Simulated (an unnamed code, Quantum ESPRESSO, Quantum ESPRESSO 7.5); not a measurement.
# Ca(100), 5 layers, one monolayer of In on top sites: vacuum level and surface dipole

Wanted: work functions and the surface dipole of Ca(100), 5 layers, one monolayer of In on top sites at several levels, with their cost.

Main program and level: Quantum ESPRESSO 7.5; plane-wave DFT, PBE, GBRV ultrasoft pseudopotentials (geometry and cross-check by the unnamed code with PAW datasets; geometry under PBE).

## 1. Set-up

The cell holds 6 atoms: 5 Ca and 1 In. Cell: a = 3.946 Å, b = 3.946 Å, c = 30.160 Å, α = 90.0°, β = 90.0°, γ = 90.0°. It derives from Ca. Vacuum lies along c.

## 2. Relaxation with the unnamed code

The geometry comes first, from a plane-wave PAW code, so that the later runs on this slab share one structure.

File input.yaml:

```yaml
crystal:
  lattice:
    - [3.945655839, 0.0, 0.0]
    - [0.0, 3.945655839, 0.0]
    - [0.0, 0.0, 30.16]
  atoms:
    - { symbol: Ca, position: [0.0, 0.0, 0.275198939] }
    - { symbol: Ca, position: [0.5, 0.5, 0.3677055703] }
    - { symbol: Ca, position: [0.0, 0.0, 0.4602122016] }
    - { symbol: Ca, position: [0.5, 0.5, 0.5527188329] }
    - { symbol: Ca, position: [0.0, 0.0, 0.6452254642] }
    - { symbol: In, position: [0.0, 0.0, 0.75066313] }
kpoints:
  mp_grid: { grid: [8, 8, 1] }
hamiltonian:
  xc: pbe
scf:
  occupations: { method: fermi_dirac, width: 0.1 }
  convergence: { dr2_threshold: 1.0e-08 }
efield:
  axis: 3
  dipole_correction: true
  ramp_position: 0.97
  ramp_width: 0.04
relax:
  f_tol: 0.01
  constraints: [{ sites: [0, 1, 2] }]
output:
  write_potential: true
  write_density: true
  volumetric_format: npy
```

The run is started by

```console
> dft run input.yaml --threads 4 --pin off --max-ram 8192MiB --backend cpu --events-out ev --progress --plain --runs-dir out
```

Numbers of over 12 decimals in the logs are rounded to 6 here.

The program printed:

```text
Engine: dft, aarch64-unknown-linux-gnu
Pseudopotentials: kind: paw
Pseudopotential: Ca, paw, valence charge 10, recommended cutoff 420 eV (normal), Ca.paw
Pseudopotential: In, paw, valence charge 13, recommended cutoff 420 eV (normal), In.paw
Functional definition: PBE
  parameter kappa = 0.804
  parameter beta = 0.066725
  exchange = pbe_x(kappa = kappa, mu = beta*pi^2/3)
  correlation = pbe_c(beta = beta)
Crystal: 6 atoms, lattice volume = 469.537 Å³
Basis set: ecut = 420 eV, 9261 PW (Γ), exchange–correlation on 54×54×432 points (8 copies of the dense FFT grid, shifted against one another)
Bands: 38, of which v1, the nominal top of the filled ones, is band 32 counted from 1 (31 counted from 0)
Symmetry: 8 space group operations
Space group: P4mm (ITA 99), of the structure as read, at distance tolerance 7.8e-5 Å
k-points: 15 of 64
Non-local potential: Ca, projectors of the file, l = 0: 3, l = 1: 2, l = 2: 2
Non-local potential: In, projectors of the file, l = 0: 2, l = 1: 2, l = 2: 2, l = 3: 2
PAW form: soft (Blöchl's): semilocal exchange-correlation on the pseudo side does not see the compensation charge
PAW one-centre angular grid: Ca, 110 points (default); XC on 64 Gauss nodes
PAW one-centre angular grid: In, 590 points (default); XC on 64 Gauss nodes
Initial density: superposition of atomic densities (neutral atoms: chi_scale 0, normalization atom), corrected by the library's trained network
Initial wavefunctions: pseudopotential atomic-orbital guess
Functional: x = pbe(κ = 0.804, μ = 0.219515), c = pbe(β = 0.066725)
SCF iter   1: F=—  HF=-14680.848562 eV  |F-HF|=—  |Δ(HF+E_count)|=         —  Δρ=3.39e-3  dr2=3.16e0  ethr=1.77e-3  p=-0.058 e·Å  D=-2.23e-2 V/Å  ΔV_dip=0.67 eV  dr2_dipole=1.41e-1  V_vac-E_F(+/−)=3.23/2.56 eV  ⟨swp⟩=13.7  Hψ=3355  notcnv=0
efield: sawtooth ramp at fractional position 0.9700 (set: `efield.ramp_position`, or a place that a band, a saddle search or an elastic batch's reference lends), width 0.0400; the density the first Hamiltonian is built on has a dipole p = -0.058 e·Å; the dipole correction subtracts the counter field D = -2.23e-2 V/Å, which shifts the + side's vacuum level by +0.67 eV against the − side's; the planar-averaged density in the ramp window peaks in size at 5.0e-5 e/Å³
preconditioner: auto → LDOS  [metal: Δε(μ)=0.016 eV  Ē_g=2.460 eV  σ=0.100 eV  W_gap=0.04  n_scr=62 (ndim 8)  ℏωp=6.2 eV  f_vac=0.387  D(μ)=7.46/eV (n_scr^D=36)  β→1.0]
SCF iter   2: F=—  HF=-14680.766185 eV  |F-HF|=—  |Δ(HF+E_count)|=   8.24e-2  Δρ=2.00e-3  dr2=5.66e-2  ethr=1.77e-3  p=-0.066 e·Å  D=-2.54e-2 V/Å  ΔV_dip=0.77 eV  dr2_dipole=1.81e-2  V_vac-E_F(+/−)=3.57/2.81 eV  ⟨swp⟩=15.5  Hψ=4939  notcnv=0
automatic band count: the SCF goes on with 44 bands, as 38 were too few: the levels above may hold too much charge
SCF iter   3: F=—  HF=-14680.765061 eV  |F-HF|=—  |Δ(HF+E_count)|=   1.12e-3  Δρ=1.20e-3  dr2=2.16e-2  ethr=8.99e-5  p=-0.069 e·Å  D=-2.65e-2 V/Å  ΔV_dip=0.80 eV  dr2_dipole=3.08e-4  V_vac-E_F(+/−)=3.59/2.79 eV  ⟨swp⟩=2.1  Hψ=1097  notcnv=0
SCF iter   4: F=—  HF=-14680.761767 eV  |F-HF|=—  |Δ(HF+E_count)|=   3.29e-3  Δρ=2.05e-4  dr2=1.93e-3  ethr=3.44e-5  p=-0.072 e·Å  D=-2.79e-2 V/Å  ΔV_dip=0.84 eV  dr2_dipole=1.57e-5  V_vac-E_F(+/−)=3.63/2.79 eV  ⟨swp⟩=2.0  Hψ=808  notcnv=0
SCF iter   5: F=—  HF=-14680.761817 eV  |F-HF|=—  |Δ(HF+E_count)|=   4.96e-5  Δρ=1.11e-4  dr2=1.74e-4  ethr=3.07e-6  p=-0.076 e·Å  D=-2.93e-2 V/Å  ΔV_dip=0.88 eV  dr2_dipole=4.82e-8  V_vac-E_F(+/−)=3.67/2.79 eV  ⟨swp⟩=1.9  Hψ=678  notcnv=0
SCF iter   6: F=—  HF=-14680.761797 eV  |F-HF|=—  |Δ(HF+E_count)|=   2.00e-5  Δρ=3.45e-5  dr2=1.09e-5  ethr=2.77e-7  p=-0.077 e·Å  D=-2.98e-2 V/Å  ΔV_dip=0.90 eV  dr2_dipole=2.63e-9  V_vac-E_F(+/−)=3.68/2.78 eV  ⟨swp⟩=2.1  Hψ=1109  notcnv=0
SCF iter   7: F=—  HF=-14680.761766 eV  |F-HF|=—  |Δ(HF+E_count)|=   3.07e-5  Δρ=7.86e-6  dr2=8.34e-7  ethr=1.72e-8  p=-0.078 e·Å  D=-3.00e-2 V/Å  ΔV_dip=0.91 eV  dr2_dipole=1.93e-7  V_vac-E_F(+/−)=3.69/2.78 eV  ⟨swp⟩=2.0  Hψ=1093  notcnv=0
SCF iter   8: F=—  HF=-14680.762124 eV  |F-HF|=—  |Δ(HF+E_count)|=   3.57e-4  Δρ=3.05e-6  dr2=9.06e-8  ethr=1.32e-9  p=-0.078 e·Å  D=-3.01e-2 V/Å  ΔV_dip=0.91 eV  dr2_dipole=1.20e-9  V_vac-E_F(+/−)=3.69/2.78 eV  ⟨swp⟩=2.7  Hψ=1166  notcnv=0
SCF iter   9: F=—  HF=-14680.762124 eV  |F-HF|=—  |Δ(HF+E_count)|=   1.25e-8  Δρ=1.13e-6  dr2=2.11e-8  ethr=1.59e-11  p=-0.078 e·Å  D=-3.01e-2 V/Å  ΔV_dip=0.91 eV  dr2_dipole=7.70e-10  V_vac-E_F(+/−)=3.69/2.78 eV  ⟨swp⟩=9.6  Hψ=4045  notcnv=0
SCF iter  10: F=-14680.762124 eV  HF=-14680.762124 eV  |F-HF|=1.69e-9  |Δ(HF+E_count)|=  3.37e-10  Δρ=4.58e-7  dr2=2.45e-9  ethr=1.59e-11  p=-0.078 e·Å  D=-3.01e-2 V/Å  ΔV_dip=0.91 eV  dr2_dipole=1.79e-10  V_vac-E_F(+/−)=3.69/2.78 eV  ⟨swp⟩=8.3  Hψ=3480  notcnv=0
SCF 1 converged in 10 iterations: F = -14680.762124 eV  dr2 = 2.45e-9
  greatest PAW one-centre occupation: 0.996 electrons in one spin orbital (limit 2), on the Ca atom at site 0 (counted from 0), in its partial waves of l = 0
relax step   1: F+E_penalty+E_count = -14680.76212352 eV  Δ(F+E_penalty+E_count) = +0.000e0 eV  max|allowed force component| = 2.042e-1 eV/Å  Δτ_max = 0.0000 Å  (10 SCF iters, accepted)
Bands: 44, of which v1, the nominal top of the filled ones, is band 32 counted from 1 (31 counted from 0)
Initial density: handed on by an earlier stage of this run
Initial wavefunctions: those handed on with the density
iter 1 solved again at ethr=1.02e-4 eV; its pass at ethr=3.10e-3 eV (dr2=6.41e-2 eV) is discarded
SCF iter   1: F=—  HF=-14680.770028 eV  |F-HF|=—  |Δ(HF+E_count)|=         —  Δρ=5.14e-4  dr2=3.90e-2  ethr=1.02e-4  p=-0.078 e·Å  D=-3.01e-2 V/Å  ΔV_dip=0.91 eV  dr2_dipole=9.85e-3  V_vac-E_F(+/−)=3.69/2.79 eV  ⟨swp⟩=1.9  Hψ=2134  notcnv=0
efield: sawtooth ramp at fractional position 0.9700 (set: `efield.ramp_position`, or a place that a band, a saddle search or an elastic batch's reference lends), width 0.0400; the density the first Hamiltonian is built on has a dipole p = -0.078 e·Å; the dipole correction subtracts the counter field D = -3.01e-2 V/Å, which shifts the + side's vacuum level by +0.91 eV against the − side's; the planar-averaged density in the ramp window peaks in size at 2.7e-6 e/Å³
preconditioner: auto → LDOS  [metal: Δε(μ)=0.018 eV  Ē_g=2.935 eV  σ=0.100 eV  W_gap=0.04  n_scr=62 (ndim 8)  ℏωp=6.2 eV  f_vac=0.386  D(μ)=7.29/eV (n_scr^D=36)  β→1.0]
[...]
SCF iter   3: F=—  HF=-14680.773304 eV  |F-HF|=—  |Δ(HF+E_count)|=   7.79e-4  Δρ=1.70e-4  dr2=3.95e-3  ethr=6.01e-5  p=-0.077 e·Å  D=-2.97e-2 V/Å  ΔV_dip=0.90 eV  dr2_dipole=1.63e-3  V_vac-E_F(+/−)=3.68/2.79 eV  ⟨swp⟩=1.0  Hψ=660  notcnv=0
SCF iter   4: F=—  HF=-14680.773263 eV  |F-HF|=—  |Δ(HF+E_count)|=   4.09e-5  Δρ=1.50e-4  dr2=2.58e-4  ethr=6.27e-6  p=-0.078 e·Å  D=-2.99e-2 V/Å  ΔV_dip=0.90 eV  dr2_dipole=3.38e-6  V_vac-E_F(+/−)=3.69/2.78 eV  ⟨swp⟩=2.0  Hψ=675  notcnv=0
SCF iter   5: F=—  HF=-14680.773227 eV  |F-HF|=—  |Δ(HF+E_count)|=   3.64e-5  Δρ=2.21e-5  dr2=4.22e-5  ethr=4.10e-7  p=-0.077 e·Å  D=-2.99e-2 V/Å  ΔV_dip=0.90 eV  dr2_dipole=1.62e-5  V_vac-E_F(+/−)=3.69/2.78 eV  ⟨swp⟩=2.0  Hψ=823  notcnv=0
SCF iter   6: F=—  HF=-14680.773191 eV  |F-HF|=—  |Δ(HF+E_count)|=   3.60e-5  Δρ=1.26e-5  dr2=2.18e-6  ethr=6.69e-8  p=-0.077 e·Å  D=-2.99e-2 V/Å  ΔV_dip=0.90 eV  dr2_dipole=2.40e-7  V_vac-E_F(+/−)=3.69/2.78 eV  ⟨swp⟩=1.1  Hψ=661  notcnv=0
SCF iter   7: F=—  HF=-14680.773552 eV  |F-HF|=—  |Δ(HF+E_count)|=   3.61e-4  Δρ=2.82e-6  dr2=6.19e-7  ethr=3.46e-9  p=-0.077 e·Å  D=-2.99e-2 V/Å  ΔV_dip=0.90 eV  dr2_dipole=3.21e-7  V_vac-E_F(+/−)=3.69/2.79 eV  ⟨swp⟩=2.0  Hψ=942  notcnv=0
SCF iter   8: F=—  HF=-14680.773552 eV  |F-HF|=—  |Δ(HF+E_count)|=   5.44e-9  Δρ=6.81e-7  dr2=1.14e-8  ethr=9.83e-10  p=-0.077 e·Å  D=-2.99e-2 V/Å  ΔV_dip=0.90 eV  dr2_dipole=5.04e-9  V_vac-E_F(+/−)=3.69/2.79 eV  ⟨swp⟩=1.0  Hψ=660  notcnv=0
SCF iter   9: F=-14680.773552 eV  HF=-14680.773552 eV  |F-HF|=1.04e-9  |Δ(HF+E_count)|=  8.49e-10  Δρ=3.72e-7  dr2=1.13e-9  ethr=1.59e-11  p=-0.078 e·Å  D=-2.99e-2 V/Å  ΔV_dip=0.90 eV  dr2_dipole=1.88e-10  V_vac-E_F(+/−)=3.69/2.79 eV  ⟨swp⟩=9.7  Hψ=3919  notcnv=0
SCF 3 converged in 9 iterations: F = -14680.773552 eV  dr2 = 1.13e-9
relax step   3: F+E_penalty+E_count = -14680.77355219 eV  Δ(F+E_penalty+E_count) = -4.238e-3 eV  max|allowed force component| = 1.224e-2 eV/Å  Δτ_max = 0.0571 Å  (9 SCF iters, accepted)
SCF iter   1: F=—  HF=-14680.773282 eV  |F-HF|=—  |Δ(HF+E_count)|=         —  Δρ=6.67e-5  dr2=2.32e-4  ethr=7.43e-5  p=-0.078 e·Å  D=-2.99e-2 V/Å  ΔV_dip=0.90 eV  dr2_dipole=9.28e-5  V_vac-E_F(+/−)=3.68/2.78 eV  ⟨swp⟩=2.0  Hψ=1125  notcnv=0
efield: sawtooth ramp at fractional position 0.9700 (set: `efield.ramp_position`, or a place that a band, a saddle search or an elastic batch's reference lends), width 0.0400; the density the first Hamiltonian is built on has a dipole p = -0.078 e·Å; the dipole correction subtracts the counter field D = -2.99e-2 V/Å, which shifts the + side's vacuum level by +0.90 eV against the − side's; the planar-averaged density in the ramp window peaks in size at 2.7e-6 e/Å³
preconditioner: auto → LDOS  [metal: Δε(μ)=0.019 eV  Ē_g=2.937 eV  σ=0.100 eV  W_gap=0.05  n_scr=62 (ndim 8)  ℏωp=6.2 eV  f_vac=0.386  D(μ)=7.32/eV (n_scr^D=36)  β→1.0]
SCF iter   2: F=—  HF=-14680.773295 eV  |F-HF|=—  |Δ(HF+E_count)|=   1.26e-5  Δρ=4.67e-5  dr2=1.94e-5  ethr=3.69e-7  p=-0.077 e·Å  D=-2.98e-2 V/Å  ΔV_dip=0.90 eV  dr2_dipole=6.73e-7  V_vac-E_F(+/−)=3.68/2.79 eV  ⟨swp⟩=2.3  Hψ=960  notcnv=0
SCF iter   3: F=—  HF=-14680.773260 eV  |F-HF|=—  |Δ(HF+E_count)|=   3.48e-5  Δρ=2.38e-5  dr2=7.34e-6  ethr=3.08e-8  p=-0.077 e·Å  D=-2.98e-2 V/Å  ΔV_dip=0.90 eV  dr2_dipole=3.60e-7  V_vac-E_F(+/−)=3.68/2.78 eV  ⟨swp⟩=2.1  Hψ=1008  notcnv=0
SCF iter   4: F=—  HF=-14680.773620 eV  |F-HF|=—  |Δ(HF+E_count)|=   3.60e-4  Δρ=4.41e-6  dr2=4.65e-7  ethr=1.16e-8  p=-0.077 e·Å  D=-2.98e-2 V/Å  ΔV_dip=0.90 eV  dr2_dipole=2.11e-8  V_vac-E_F(+/−)=3.68/2.78 eV  ⟨swp⟩=2.0  Hψ=823  notcnv=0
SCF iter   5: F=—  HF=-14680.773620 eV  |F-HF|=—  |Δ(HF+E_count)|=   2.00e-8  Δρ=1.44e-6  dr2=3.38e-8  ethr=7.37e-10  p=-0.077 e·Å  D=-2.98e-2 V/Å  ΔV_dip=0.90 eV  dr2_dipole=3.23e-9  V_vac-E_F(+/−)=3.69/2.78 eV  ⟨swp⟩=2.0  Hψ=862  notcnv=0
SCF iter   6: F=-14680.773620 eV  HF=-14680.773620 eV  |F-HF|=1.32e-9  |Δ(HF+E_count)|=   4.27e-9  Δρ=5.96e-7  dr2=3.11e-9  ethr=1.59e-11  p=-0.077 e·Å  D=-2.99e-2 V/Å  ΔV_dip=0.90 eV  dr2_dipole=1.83e-10  V_vac-E_F(+/−)=3.69/2.78 eV  ⟨swp⟩=9.3  Hψ=3764  notcnv=0
SCF 4 converged in 6 iterations: F = -14680.773620 eV  dr2 = 3.11e-9
relax step   4: F+E_penalty+E_count = -14680.77362039 eV  Δ(F+E_penalty+E_count) = -6.819e-5 eV  max|allowed force component| = 1.581e-3 eV/Å  Δτ_max = 0.0124 Å  (6 SCF iters, accepted)
NSCF: frozen V_eff on 15 k-points
the band table was solved once a step of the walk had ended and its energy, with any forces and stress, was formed, with the checks that follow a solve (3116 applications of the Hamiltonian). They found nothing against the state; the energy, forces and stress were not computed again (output.eigenvalues in the input reference)
WARN: The output density's exchange-correlation potential varies sharply where the density is thin. Do not read a vacuum level from v_tot or v_xc, or from such a field of the output density. On a cell that repeats whose density bears no net charge and no dipole along the vacuum's axis use v_es (v_loc + v_h of the components); under efield.dipole_correction with no amplitude use v_es + v_field, which holds any externa [...]
SCF converged after 6 iterations
Free energy (F): -14680.773620 eV
Harris-Foulkes:  -14680.773620 eV  (|F-HF|=1.32e-9)
Internal energy: -14680.533085 eV  (E = F + TS)
E sigma→0 (E₀):  -14680.653352 eV
Entropy (-TS):   -0.240536 eV (-40.089 meV/atom)
Fermi energy:    1.290504 eV
Dipole field:    D = -0.029865 V/Å  (p = -0.077493 e·Å, saw-weighted, corrected)
Work function:   Φ+ = 3.6855 eV   Φ− = 2.7849 eV
Levels:          The Fermi level and band energies are counted from a zero that moves with the ramp; work functions are not
--- Per-component energies (eV) ---
  E_band       = -1207.130947
  E_kinetic    = 1612.732485
  E_local      = -26852.714045  (includes V_loc(G=0)·N_el)
  E_nonlocal   = 683.729731
  E_hartree    = 12454.044771
  E_xc         = -892.150937
  E_vxc        = -942.158052  (∫ρ·V_xc dr)
  E_paw        = -8441.534692  (= ΣΔE_a)
  E_vpaw       = -618.485775  (= ΣTr[D̂ρ^β])
  E_aug_tail   = -0.000005  (compensation charges beyond the density's cutoff)
  E_efield     = 0.001157  (sawtooth field / dipole correction)
  E_vefield    = 1.671022  (∫n·V_field dr)
  E_ewald      = 6755.358451
  E_smearing   = -0.240536  (= −TS)
  E_closure    = -0.000000  (closes the sum)
  Σ components = -14680.773620   (vs F -14680.773620, Δ=0.00e0)
--- Forces (eV/Å), atoms counted from 1 ---
  atom   1  Ca     0.00000000     0.00000000     0.12716252
  atom   2  Ca    -0.00000000     0.00000000    -0.07178288
  atom   3  Ca    -0.00000000     0.00000000    -0.05567536
  atom   4  Ca     0.00000000     0.00000000    -0.00147724
  atom   5  Ca     0.00000000     0.00000000     0.00158118
  atom   6  In    -0.00000000     0.00000000     0.00019745
  max |Σ_I F_I| component: 5.67e-6 eV/Å
--- Band table (eV; the first three rows and the last of 15) ---
  k-point 0: bands = [... 28 lower, -1.2904, -0.3900, 0.4056, 1.1517, 1.7751, 1.9219, 2.1052, 2.4855, ... 8 higher]
  k-point 1: bands = [... 28 lower, -1.1345, -0.2417, 0.5450, 1.2519, 1.8273, 1.9227, 2.0802, 2.4388, ... 8 higher]
  k-point 2: bands = [... 28 lower, -0.6928, 0.1677, 0.9250, 1.4627, 1.6580, 1.8080, 1.9893, 2.0778, ... 8 higher]
  k-point 14: bands = [... 28 lower, 1.2850, 1.3069, 1.3749, 1.3749, 1.5574, 1.8520, 1.8520, 1.8910, ... 8 higher]
--- Relaxed structure (4 steps of the walk, 4 accepted, 0 SCFs on fresh bases) ---
  F+E_penalty+E_count = -14680.77362039 eV   max|allowed force component| = 1.581e-3 eV/Å
  atoms:
    - { symbol: Ca, position: [0.0, 0.0, 0.275198939] }
    - { symbol: Ca, position: [0.5, 0.5, 0.367706] }
    - { symbol: Ca, position: [0.0, 0.0, 0.4602122016] }
    - { symbol: Ca, position: [0.5, 0.5, 0.550843] }
    - { symbol: Ca, position: [0, 0.0, 0.641786] }
    - { symbol: In, position: [0, 0.0, 0.751168] }
```

Elapsed: 29 s, on 4 threads of Arm Neoverse V2, shared host; peak memory 0.85 GiB; 1.9 min of CPU time.

Step by step:

```
step  energy less that of the first step (eV)  largest force component (eV/Å)
   1                                   0.0000                          0.2042
   2                                  -0.0072                          0.1195
   3                                  -0.0114                          0.0122
   4                                  -0.0115                          0.0016
```

Forces are held to the 8 operations that the run works with; a distortion that breaks them can't arise in this run.

The atoms that moved most (Å):

```
atom     dx     dy      dz  length
 Ca5  0.000  0.000  -0.104   0.104
 Ca4  0.000  0.000  -0.057   0.057
 In6  0.000  0.000   0.015   0.015
```

Final coordinates:

```xyz
6
Lattice="3.9457 0.0000 0.0000 0.0000 3.9457 0.0000 0.0000 0.0000 30.1600" Properties=species:S:1:pos:R:3
Ca    0.0000    0.0000    8.3000
Ca    1.9728    1.9728   11.0900
Ca    0.0000    0.0000   13.8800
Ca    1.9728    1.9728   16.6134
Ca    0.0000    0.0000   19.3563
In    0.0000    0.0000   22.6552
```

The relaxation lowers the energy by 2 meV an atom. Held were the atoms numbered 1, 2 and 3; the forces quoted are those on the free ones.

Numbers from this step:

| Quantity | Value |
| --- | --- |
| free energy | -14680.7736 eV |
| energy at zero smearing | -14680.6534 eV |
| smearing term TS | 0.2405 eV |
| Fermi energy | 1.291 eV |
| symmetry operations | 8 |
| work function of the upper face | 3.686 eV |
| work function of the lower face | 2.785 eV |
| dipole along the normal | -0.07749 e·Å |

(Continued in part 2 of 9.)

[Logs are printed without paths, hosts, clocks, repeated set-up lines and the standing remarks that a program may print on its own settings, such as how far it seeks lower states.]

[Hosts, paths, dates, database ids (printed as entryN), source tags and the programs' standing remarks are cut or masked in the printed files.]

[Maps of the electrostatic potential energy from the unnamed code leave out the sawtooth potential of an applied field or a dipole correction, so their vacuum need not be flat; planar profiles and work functions include it.]
